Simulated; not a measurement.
## Lattice dynamics of (ZnS)1(BeTe)2 [001] superlattice, started as zinc blende

How does (ZnS)1(BeTe)2 [001] superlattice, started as zinc blende vibrate, and is this structure a minimum?

Program: an electronic-structure code. Level of theory: DFT PBE, scalar-relativistic, plane waves, PAW. Results are calculated unless marked as measured.

The structure was built from a prototype and need not be the compound's stable phase.

## 1. Set-up

The structure is orthorhombic, space group Imm2 (No. 44). The conventional cell has a = 3.929 Å, b = 3.929 Å, c = 16.670 Å, α = 90.00°, β = 90.00°, γ = 90.00°. Be has 2 S at 2.41 Å and 2 Te at 2.41 Å nearest. Be has 4 Te at 2.41 Å nearest. S has 2 Be at 2.41 Å and 2 Zn at 2.41 Å nearest. Nearest to Te lie 4 Be at 2.41 Å. Nearest to Te lie 2 Be at 2.41 Å and 2 Zn at 2.41 Å. Nearest to Zn lie 2 S at 2.41 Å and 2 Te at 2.41 Å. Farther neighbours and most contacts between anions are not listed.

## 2. Rough relaxation

A rough relaxation comes first, because large forces or stress need no tight tolerances yet.

input.yaml

```yaml
crystal:
  lattice:
    - [2.77833, 2.77833, 0.0]
    - [-2.77833, 2.77833, 0.0]
    - [2.77833, 0.0, 8.335]
  atoms:
    - { symbol: Be, position: [0.333333, 0.666667, 0.333333] }
    - { symbol: Be, position: [0.666667, 0.333333, 0.666667] }
    - { symbol: S, position: [0.416667, 0.083333, 0.166667] }
    - { symbol: Te, position: [0.75, 0.75, 0.5] }
    - { symbol: Te, position: [0.083333, 0.416667, 0.833333] }
    - { symbol: Zn, position: [0.0, 0.0, 0.0] }
kpoints:
  mp_grid: { grid: [6, 6, 6] }
hamiltonian:
  xc: pbe
scf:
  occupations: { method: gaussian, width: 0.1 }
output:
  forces: true
  stress: true
  eigenvalues: true
relax:
  adjacent_minimum: "off"
  f_tol: 0.05
  max_steps: 80
  cell: { stress_tol: 0.5 }
```

Run with:

```
dft run input.yaml --threads 8 --pin off --max-ram 14336MiB --backend cpu --events-out ev --progress --plain --runs-dir out
```

Numbers of over 12 decimals in the logs are rounded to 6 here.

Output:

```text
[...]
- [2.807953, 2.807953, 0.0]
    - [-2.777050, 2.777050, 0]
    - [2.792502, 0.015451, 8.394037]
  atoms:
    - { symbol: Be, position: [0.342482, 0.657518, 0.315035] }
    - { symbol: Be, position: [0.671548, 0.328452, 0.656904] }
    - { symbol: S, position: [0.405588, 0.094412, 0.188825] }
    - { symbol: Te, position: [0.757019, 0.742981, 0.485962] }
    - { symbol: Te, position: [0.087910, 0.412090, 0.824181] }
    - { symbol: Zn, position: [-0.014547, 0.014547, 0.029093] }
[key lines of the parts left out:]
SCF converged after 5 iterations
Free energy (F): -18369.528737 eV
Fermi energy:    8.027089 eV
P = ⅓ Tr σ = -0.0369 GPa (-0.369 kbar)
```

The job ended after 13 s (8 threads of Arm Neoverse V2, shared host; peak memory 0.62 GiB; 1.7 min of CPU time).

Relaxation path:

```csv
step,energy less that of the first step (eV),largest force component (eV/Å),pressure (GPa),volume (Å³)
1,0.0000,2.2612,3.10,128.68
2,-0.5529,0.4461,-0.14,131.38
3,-0.5785,0.1302,0.10,130.62
4,-0.5806,0.0440,-0.03,130.91
5*,-0.5811,0.0441,-0.04,130.91
```

Relaxation steps marked * repeat the geometry before them on a plane-wave basis chosen anew for their cell, so energy and pressure can jump there.

The run keeps the 4 symmetry operations that it works with, so distortions that break them were not tested.

```csv
"conventional cell, symmetrised",before,after,change
a (Å),3.929,3.927,-0.0 %
b (Å),3.929,3.971,+1.1 %
c (Å),16.670,16.788,+0.7 %
volume (Å³/atom),21.45,21.82,+1.7 %
```

The atoms that moved most (Å, as changes of fractional coordinates times the final cell):

```csv
atom,dx,dy,dz,length
Zn6,0.000,0.000,0.244,0.244
S3,0.000,0.000,0.186,0.186
Be1,0.000,0.000,-0.154,0.154
Te4,0.000,0.000,-0.118,0.118
Be2,0.000,0.000,-0.082,0.082
Te5,0.000,0.000,-0.077,0.077
```

Final coordinates:

```xyz
6
Lattice="2.8080 2.8080 0.0000 -2.7771 2.7771 0.0000 2.7925 0.0155 8.3940" Properties=species:S:1:pos:R:3 pbc="T T T"
Be    0.0155    2.7925    2.6444
Be    2.8080    2.8080    5.5141
S     1.4040    1.4040    1.5850
Te    1.4194    4.1965    4.0792
Te    1.4040    1.4040    6.9182
Zn    0.0000    0.0000    0.2442
```

Numbers from this step:

| Item | Value |
| --- | --- |
| pressure | -0.03692 GPa |
| gap on the k-mesh | 1.714 eV |
| volume per atom | 21.82 Å³ |
| direct gap on mesh | 1.714 eV |

In this step the volume went from 21.45 to 21.82 Å³/atom.

## 3. Relaxation

Harmonic phonons are second derivatives at a point where the forces vanish, and they are wanted at zero stress, so atoms and cell are relaxed first.

input.yaml

```yaml
crystal:
  lattice:
    - [2.8079528608, 2.8079528608, 0.0]
    - [-2.7770501711, 2.7770501711, 0.0]
    - [2.792501516, 0.0154513449, 8.3940370339]
  atoms:
    - { symbol: Be, position: [0.3424823854, 0.6575176146, 0.3150352292] }
    - { symbol: Be, position: [0.6715481325, 0.3284518675, 0.6569037351] }
    - { symbol: S, position: [0.4055877156, 0.0944122844, 0.1888245689] }
    - { symbol: Te, position: [0.7570188636, 0.7429811364, 0.4859622728] }
    - { symbol: Te, position: [0.0879096464, 0.4120903536, 0.8241807072] }
    - { symbol: Zn, position: [-0.0145467434, 0.0145467434, 0.0290934868] }
kpoints:
  mp_grid: { grid: [6, 6, 6] }
hamiltonian:
  xc: pbe
scf:
  occupations: { method: gaussian, width: 0.02 }
output:
  forces: true
  stress: true
  eigenvalues: true
  write_density: true
  write_potential: true
  elf: true
  volumetric_format: npy
relax:
  adjacent_minimum: "off"
  f_tol: 0.005
  max_steps: 80
  cell: { stress_tol: 0.05 }
```

Output:

```text
[...]
Crystal: 6 atoms, lattice volume = 130.910 Å³
Basis set: ecut = 420 eV, 2565 PW (Γ), exchange–correlation on 54×54×120 points (8 copies of the dense FFT grid, shifted against one another)
Bands: 33, of which v1, the nominal top of the filled ones, is band 27 counted from 1 (26 counted from 0)
Symmetry: 4 space group operations
[...]
k-points: 46 of 216 (time reversal used)
[...]
SCF iter   1: F=—  HF=-18369.529575 eV  |F-HF|=—  |Δ(HF+E_count)|=         —  Δρ=1.05e-3  dr2=5.33e-3  ethr=1.77e-3  ⟨swp⟩=9.0  Hψ=7652  notcnv=0
[...]
SCF iter   8: F=-18369.528737 eV  HF=-18369.528737 eV  |F-HF|=7.62e-9  |Δ(HF+E_count)|=   1.17e-7  Δρ=2.47e-6  dr2=9.78e-9  ethr=1.85e-10  ⟨swp⟩=13.8  Hψ=10850  notcnv=0
SCF 1 converged in 8 iterations: F = -18369.528737 eV  dr2 = 9.78e-9
[...]
relax step   1: F+E_penalty+E_count = -18369.52873748 eV  Δ(F+E_penalty+E_count) = +0.000e0 eV  max|allowed force component| = 4.414e-2 eV/Å  Δτ_max = 0.0000 Å  P = -0.037 GPa  Ω = 130.910 Å³  (8 SCF iters, dr2 threshold 1.00e-7 eV, accepted)
Crystal: 6 atoms, lattice volume = 130.801 Å³
[...]
SCF iter   5: F=-18369.528977 eV  HF=-18369.528977 eV  |F-HF|=2.91e-9  |Δ(HF+E_count)|=   5.04e-8  Δρ=3.82e-6  dr2=1.93e-8  ethr=2.25e-10  ⟨swp⟩=9.0  Hψ=9357  notcnv=0
SCF 2 converged in 5 iterations: F = -18369.528977 eV  dr2 = 1.93e-8
relax step   2: F+E_penalty+E_count = -18369.52897677 eV  Δ(F+E_penalty+E_count) = -2.393e-4 eV  max|allowed force component| = 2.839e-2 eV/Å  Δτ_max = 0.0037 Å  P = +0.015 GPa  Ω = 130.801 Å³  energy of the carried Pulay correction = +2.268e-5 eV  (5 SCF iters, dr2 threshold 1.22e-7 eV, accepted)
Crystal: 6 atoms, lattice volume = 130.787 Å³
[...]
SCF iter   5: F=-18369.529020 eV  HF=-18369.529020 eV  |F-HF|=5.12e-9  |Δ(HF+E_count)|=   2.64e-8  Δρ=2.88e-6  dr2=1.52e-8  ethr=9.33e-11  ⟨swp⟩=9.5  Hψ=10425  notcnv=0
SCF 3 converged in 5 iterations: F = -18369.529020 eV  dr2 = 1.52e-8
relax step   3: F+E_penalty+E_count = -18369.52901995 eV  Δ(F+E_penalty+E_count) = -4.319e-5 eV  max|allowed force component| = 1.564e-2 eV/Å  Δτ_max = 0.0044 Å  P = +0.022 GPa  Ω = 130.787 Å³  energy of the carried Pulay correction = +2.559e-5 eV  (5 SCF iters, dr2 threshold 5.04e-8 eV, accepted)
[...]
relax step   4: F+E_penalty+E_count = -18369.52904875 eV  Δ(F+E_penalty+E_count) = -2.880e-5 eV  max|allowed force component| = 7.417e-4 eV/Å  Δτ_max = 0.0016 Å  P = -0.002 GPa  Ω = 130.840 Å³  energy of the carried Pulay correction = +1.467e-5 eV  (5 SCF iters, dr2 threshold 1.53e-8 eV, accepted)
[...]
SCF iter   6: F=-18369.529031 eV  HF=-18369.529031 eV  |F-HF|=0.00e0  |Δ(HF+E_count)|=  1.46e-11  Δρ=1.17e-7  dr2=1.41e-11  ethr=1.00e-12  ⟨swp⟩=6.0  Hψ=6799  notcnv=0
SCF 5 converged in 6 iterations: F = -18369.529031 eV  dr2 = 1.41e-11
relax step   5: F+E_penalty+E_count = -18369.52903144 eV  Δ(F+E_penalty+E_count) = +1.731e-5 eV  max|allowed force component| = 7.476e-4 eV/Å  Δτ_max = 0.0000 Å  P = -0.002 GPa  Ω = 130.840 Å³  stress off target by 2.06e-3 GPa  SCF on the basis re-selected at this cell (its energy is not comparable with the rows above)  (6 SCF iters)
basis re-selected at this cell: Δ(F+E_penalty+E_count) = +1.731e-5 eV, ΔP = +0.000 GPa vs the last step (what re-selecting the basis moved, of the pressure what is left beyond the Pulay correction that the steps carried, after the strain that the cell walked since its last selection, with what the two solves' SCF thresholds leave and, on support functions, any second-order correction that the steps lacked; it is no m [...]
SCF converged after 6 iterations
Free energy (F): -18369.529031 eV
[...]
Internal energy: -18369.529031 eV  (E = F + TS)
E sigma→0 (E₀):  -18369.529031 eV
Fermi energy:    8.033167 eV
[...]
--- Forces (eV/Å), atoms counted from 1 ---
  atom   1  Be    -0.00000000    -0.00000000    -0.00012074
  atom   2  Be     0.00000000     0.00000000     0.00040798
  atom   3  S      0.00000000     0.00000000     0.00026363
  atom   4  Te    -0.00000000    -0.00000000    -0.00074820
  atom   5  Te     0.00000000     0.00000000     0.00063535
  atom   6  Zn    -0.00000000    -0.00000000    -0.00044134
  max |Σ_I F_I| component: 3.33e-6 eV/Å
--- Stress (GPa, compression-positive) ---
       -0.001926      -0.000139       0.000000
       -0.000139      -0.001926       0.000000
        0.000000       0.000000      -0.001903
  P = ⅓ Tr σ = -0.0019 GPa (-0.019 kbar)
--- Band table (eV; the first three rows and the last of 46) ---
  k-point 0: bands = [... 23 lower, 5.2973, 6.5059, 6.7822, 7.1776, 8.8888, 9.3522, 10.0056, 10.3703, ... 2 higher]
  k-point 1: bands = [... 23 lower, 5.3527, 6.2293, 6.6726, 7.0939, 8.9700, 9.4201, 10.0643, 10.3411, ... 2 higher]
  k-point 2: bands = [... 23 lower, 5.4754, 5.6227, 6.4161, 6.9186, 8.9963, 9.6039, 10.0173, 10.5868, ... 2 higher]
  k-point 45: bands = [... 23 lower, 3.9061, 3.9818, 4.2682, 4.4654, 9.2796, 9.6176, 10.0329, 10.7980, ... 2 higher]
--- Relaxed structure (4 steps of the walk, 4 accepted, 1 SCFs on fresh bases) ---
[...]
cell:  # Å, volume = 130.8398 Å³
    - [2.806240, 2.806240, -1.6715710696187428e-11]
    - [-2.778870, 2.778870, 0]
    - [2.792555, 0.013685, 8.389130]
  atoms:
    - { symbol: Be, position: [0.342315, 0.657685, 0.315371] }
    - { symbol: Be, position: [0.671472, 0.328528, 0.657056] }
    - { symbol: S, position: [0.405817, 0.094183, 0.188367] }
    - { symbol: Te, position: [0.757089, 0.742911, 0.485823] }
    - { symbol: Te, position: [0.087991, 0.412009, 0.824018] }
    - { symbol: Zn, position: [-0.014683, 0.014683, 0.029366] }
```

Elapsed: 15 s, on 8 threads; peak memory 0.64 GiB.

Little changed from the start: no atom moved by 0.005 Å and no cell edge by 0.1 %.

Numbers from this step:

- pressure: -0.001918 GPa
- gap on the k-mesh: 1.711 eV
- volume per atom: 21.81 Å³
- direct gap on mesh: 1.711 eV

Valence density in the ac plane of the conventional cell at fractional y = 0.000, with atoms of Be and S and Te and Zn within 0.2 Å of it. It is the smooth field of the valence electrons, not physical close to the nuclei.

Ten steps, logarithmic in the rise over the least value, from '_' (0 e/Å³) to '@' (28 e/Å³), each cell a mean:
```
::::....______________....::
##**==::..________....--++##
##**==::......__....::--++##
::::::......____........::::
____________________________
____________________________
____________________________
____________________________
::::::..______________..::::
..----::..________....::--::
----::::::::====--::::::----
........::++@@@@##==::......
________..::====--::..______
____________________________
____________________________
____________________________
::::....______________....::
##**==::..________....--++##
####==::....____....::--++##
::::::........__........::::
____________________________
____________________________
____________________________
____________________________
```
Columns run along a (4.0 Å), rows up along c (16.8 Å), edges of the conventional cell, whose origin can differ from the input's. Atoms in or near the plane, at fractional coordinates: Be at (0.50, 0.16), Be at (0.50, 0.83), S at (0.00, 0.59), Te at (0.00, 0.24), Te at (0.00, 0.91), Zn at (0.50, 0.51).

Electrostatic potential energy in the ac plane of the conventional cell at fractional y = 0.000, with atoms of Be and S and Te and Zn within 0.2 Å of it. With pseudopotentials it is smooth inside the atoms' cores, unlike the true potential.

Values in eV, 24 rows by 14 columns, each cell a mean:
```
 -4  -3   1   6   9  10  11  11  11  10   8   4  -1  -4
 13  10  -4  -8   4   8  10  10  10   7  -1 -10   3  12
 13   9  -4  -8   3   6   5   5   6   5  -1  -9   3  12
 -4  -3   1   4   1 -11 -23 -26 -20  -6   3   3  -1  -3
 10  10   9   7   2 -11 -23 -25 -19  -5   5   8   9  10
 11  11  11  10   9   7   6   5   6   8   9  10  11  11
 11  11  11  11  11  11  10  10  10  11  11  11  11  11
 10  10  11  11  11  11  11  11  11  11  11  11  10  10
-13  -9   0   7  10  11  11  11  11  10   9   5  -4 -11
-23 -29 -24  -2   7   8   8   8   9   8   5 -11 -29 -27
-21 -17  -7   3   1  -7 -15 -16 -12  -4   3   0 -12 -20
  8   8   8   4 -12 -27 -32 -32 -31 -22  -4   6   8   8
 11  11  10   8   1  -9 -16 -18 -14  -5   5   9  10  11
 11  11  11  10  10   9   8   8   9   9  10  11  11  11
 11  11  11  11  11  11  11  11  11  11  11  11  11  11
 10  10  10  11  11  11  11  11  11  11  11  11  10  10
 -3  -2   2   7   9  10  11  11  11  10   8   5   0  -3
 12   8  -4  -8   4   8  10  10  10   7  -1 -10   2  11
 14  11  -3  -9   3   6   6   6   6   5  -2  -9   4  13
 -4  -4   0   3   1  -9 -21 -23 -17  -4   3   2  -2  -4
  9   9   9   7   1 -14 -26 -28 -22  -7   4   8   9   9
 11  10  10   9   8   6   3   3   4   7   9  10  10  11
 10  11  11  11  10  10  10  10  10  10  11  11  11  10
  9  10  10  10  11  11  11  11  11  11  11  10  10  10
```
Columns run along a (4.0 Å; values clipped at the 3rd and 97th percentile), rows up along c (16.8 Å), edges of the conventional cell, whose origin can differ from the input's. Atoms in or near the plane, at fractional coordinates: Be at (0.50, 0.16), Be at (0.50, 0.83), S at (0.00, 0.59), Te at (0.00, 0.24), Te at (0.00, 0.91), Zn at (0.50, 0.51).

ELF in the ac plane of the conventional cell at fractional y = 0.000, with atoms of Be and S and Te and Zn within 0.2 Å of it. It is the smooth field of the valence electrons, not physical close to the nuclei.

Ten even steps from '_' (0.00) to '@' (0.84), each cell a mean:
```
********==::____..--++******
..::==****++::..--****++--..
..::==##@@%%++==**@@%%**--..
****%%@@%%++..__--##@@%%##**
----------..____..::--------
______..::----==--::..______
__________..........________
====::..______________..--==
@@@@%%**--..______::++##@@@@
..++%%@@##--....::++%%@@##--
%%@@@@%%==::......::++@@@@%%
****==::..________..::--++**
____....::........::::....__
______....::::::::::..______
____________....____________
--::::..______________..::--
******++--..______::==++****
..::==****++::..--****++--..
__..==##%%%%++==**@@%%**--..
****%%@@@@**::..==%%@@@@##**
====++++--..______::==++++==
________..............______
____________________________
====--..____________..::--==
```
Columns run along a (4.0 Å), rows up along c (16.8 Å), edges of the conventional cell, whose origin can differ from the input's. Atoms in or near the plane, at fractional coordinates: Be at (0.50, 0.16), Be at (0.50, 0.83), S at (0.00, 0.59), Te at (0.00, 0.24), Te at (0.00, 0.91), Zn at (0.50, 0.51).

In this step the volume went from 21.82 to 21.81 Å³/atom.

## 4. Tight relaxation

Phonons need a cell at rest on their own settings, so the relaxation is repeated with tight tolerances on forces and stress on the k mesh and occupations of the first response run.

input.yaml

```yaml
crystal:
  lattice:
    - [2.8062404649, 2.8062404649, 0.0]
    - [-2.778869896, 2.778869896, 0.0]
    - [2.7925551805, 0.0136852844, 8.3891301239]
  atoms:
    - { symbol: Be, position: [0.3423146333, 0.6576853667, 0.3153707333] }
    - { symbol: Be, position: [0.6714720502, 0.3285279498, 0.6570558996] }
    - { symbol: S, position: [0.4058165779, 0.0941834221, 0.1883668442] }
    - { symbol: Te, position: [0.7570886438, 0.7429113562, 0.4858227123] }
    - { symbol: Te, position: [0.087991078, 0.412008922, 0.8240178439] }
    - { symbol: Zn, position: [-0.0146829833, 0.0146829833, 0.0293659666] }
kpoints:
  mp_grid: { grid: [8, 8, 8] }
hamiltonian:
  xc: pbe
scf:
  occupations: { method: fixed }
output:
  forces: true
  stress: true
  eigenvalues: true
relax:
  adjacent_minimum: "off"
  f_tol: 0.001
  max_steps: 60
  cell: { stress_tol: 0.01 }
```

Output:

```text
[...]
Crystal: 6 atoms, lattice volume = 130.840 Å³
Basis set: ecut = 420 eV, 2565 PW (Γ), exchange–correlation on 54×54×120 points (8 copies of the dense FFT grid, shifted against one another)
Bands: 33, of which v1, the nominal top of the filled ones, is band 27 counted from 1 (26 counted from 0)
Symmetry: 4 space group operations
[...]
- [-2.777497, 2.777497, 1.6554142784909086e-11]
    - [2.791305, 0.013808, 8.394302]
  atoms:
    - { symbol: Be, position: [0.342329, 0.657671, 0.315341] }
    - { symbol: Be, position: [0.671468, 0.328532, 0.657065] }
    - { symbol: S, position: [0.405814, 0.094186, 0.188371] }
    - { symbol: Te, position: [0.757093, 0.742907, 0.485814] }
    - { symbol: Te, position: [0.087979, 0.412021, 0.824041] }
    - { symbol: Zn, position: [-0.014684, 0.014684, 0.029368] }
[key lines of the parts left out:]
SCF converged after 6 iterations
Free energy (F): -18369.535244 eV
Fermi energy:    7.182817 eV
P = ⅓ Tr σ = 0.0004 GPa (0.004 kbar)
```

Wall time 26 s (8 threads); peak memory 0.77 GiB.

Little changed from the start: no atom moved by 0.005 Å and no cell edge by 0.1 %.

This step gave:

| Property | Result |
| --- | --- |
| pressure | 3.67e-4 GPa |
| gap on the k-mesh | 1.709 eV |
| volume per atom | 21.80 Å³ |
| direct gap on mesh | 1.709 eV |

The largest force component left is 0.23 meV/Å and the pressure is 0.000 GPa, within the tolerances set. The cell now holds 21.80 Å³/atom.

(Part 1 of 2 ends here.)

[Logs are printed without paths, hosts, clocks, repeated set-up lines and the standing remarks that a program may print on its own settings, such as how far it seeks lower states.]

[Hosts, paths, dates, database ids (printed as entryN), source tags and the programs' standing remarks are cut or masked in the printed files.]
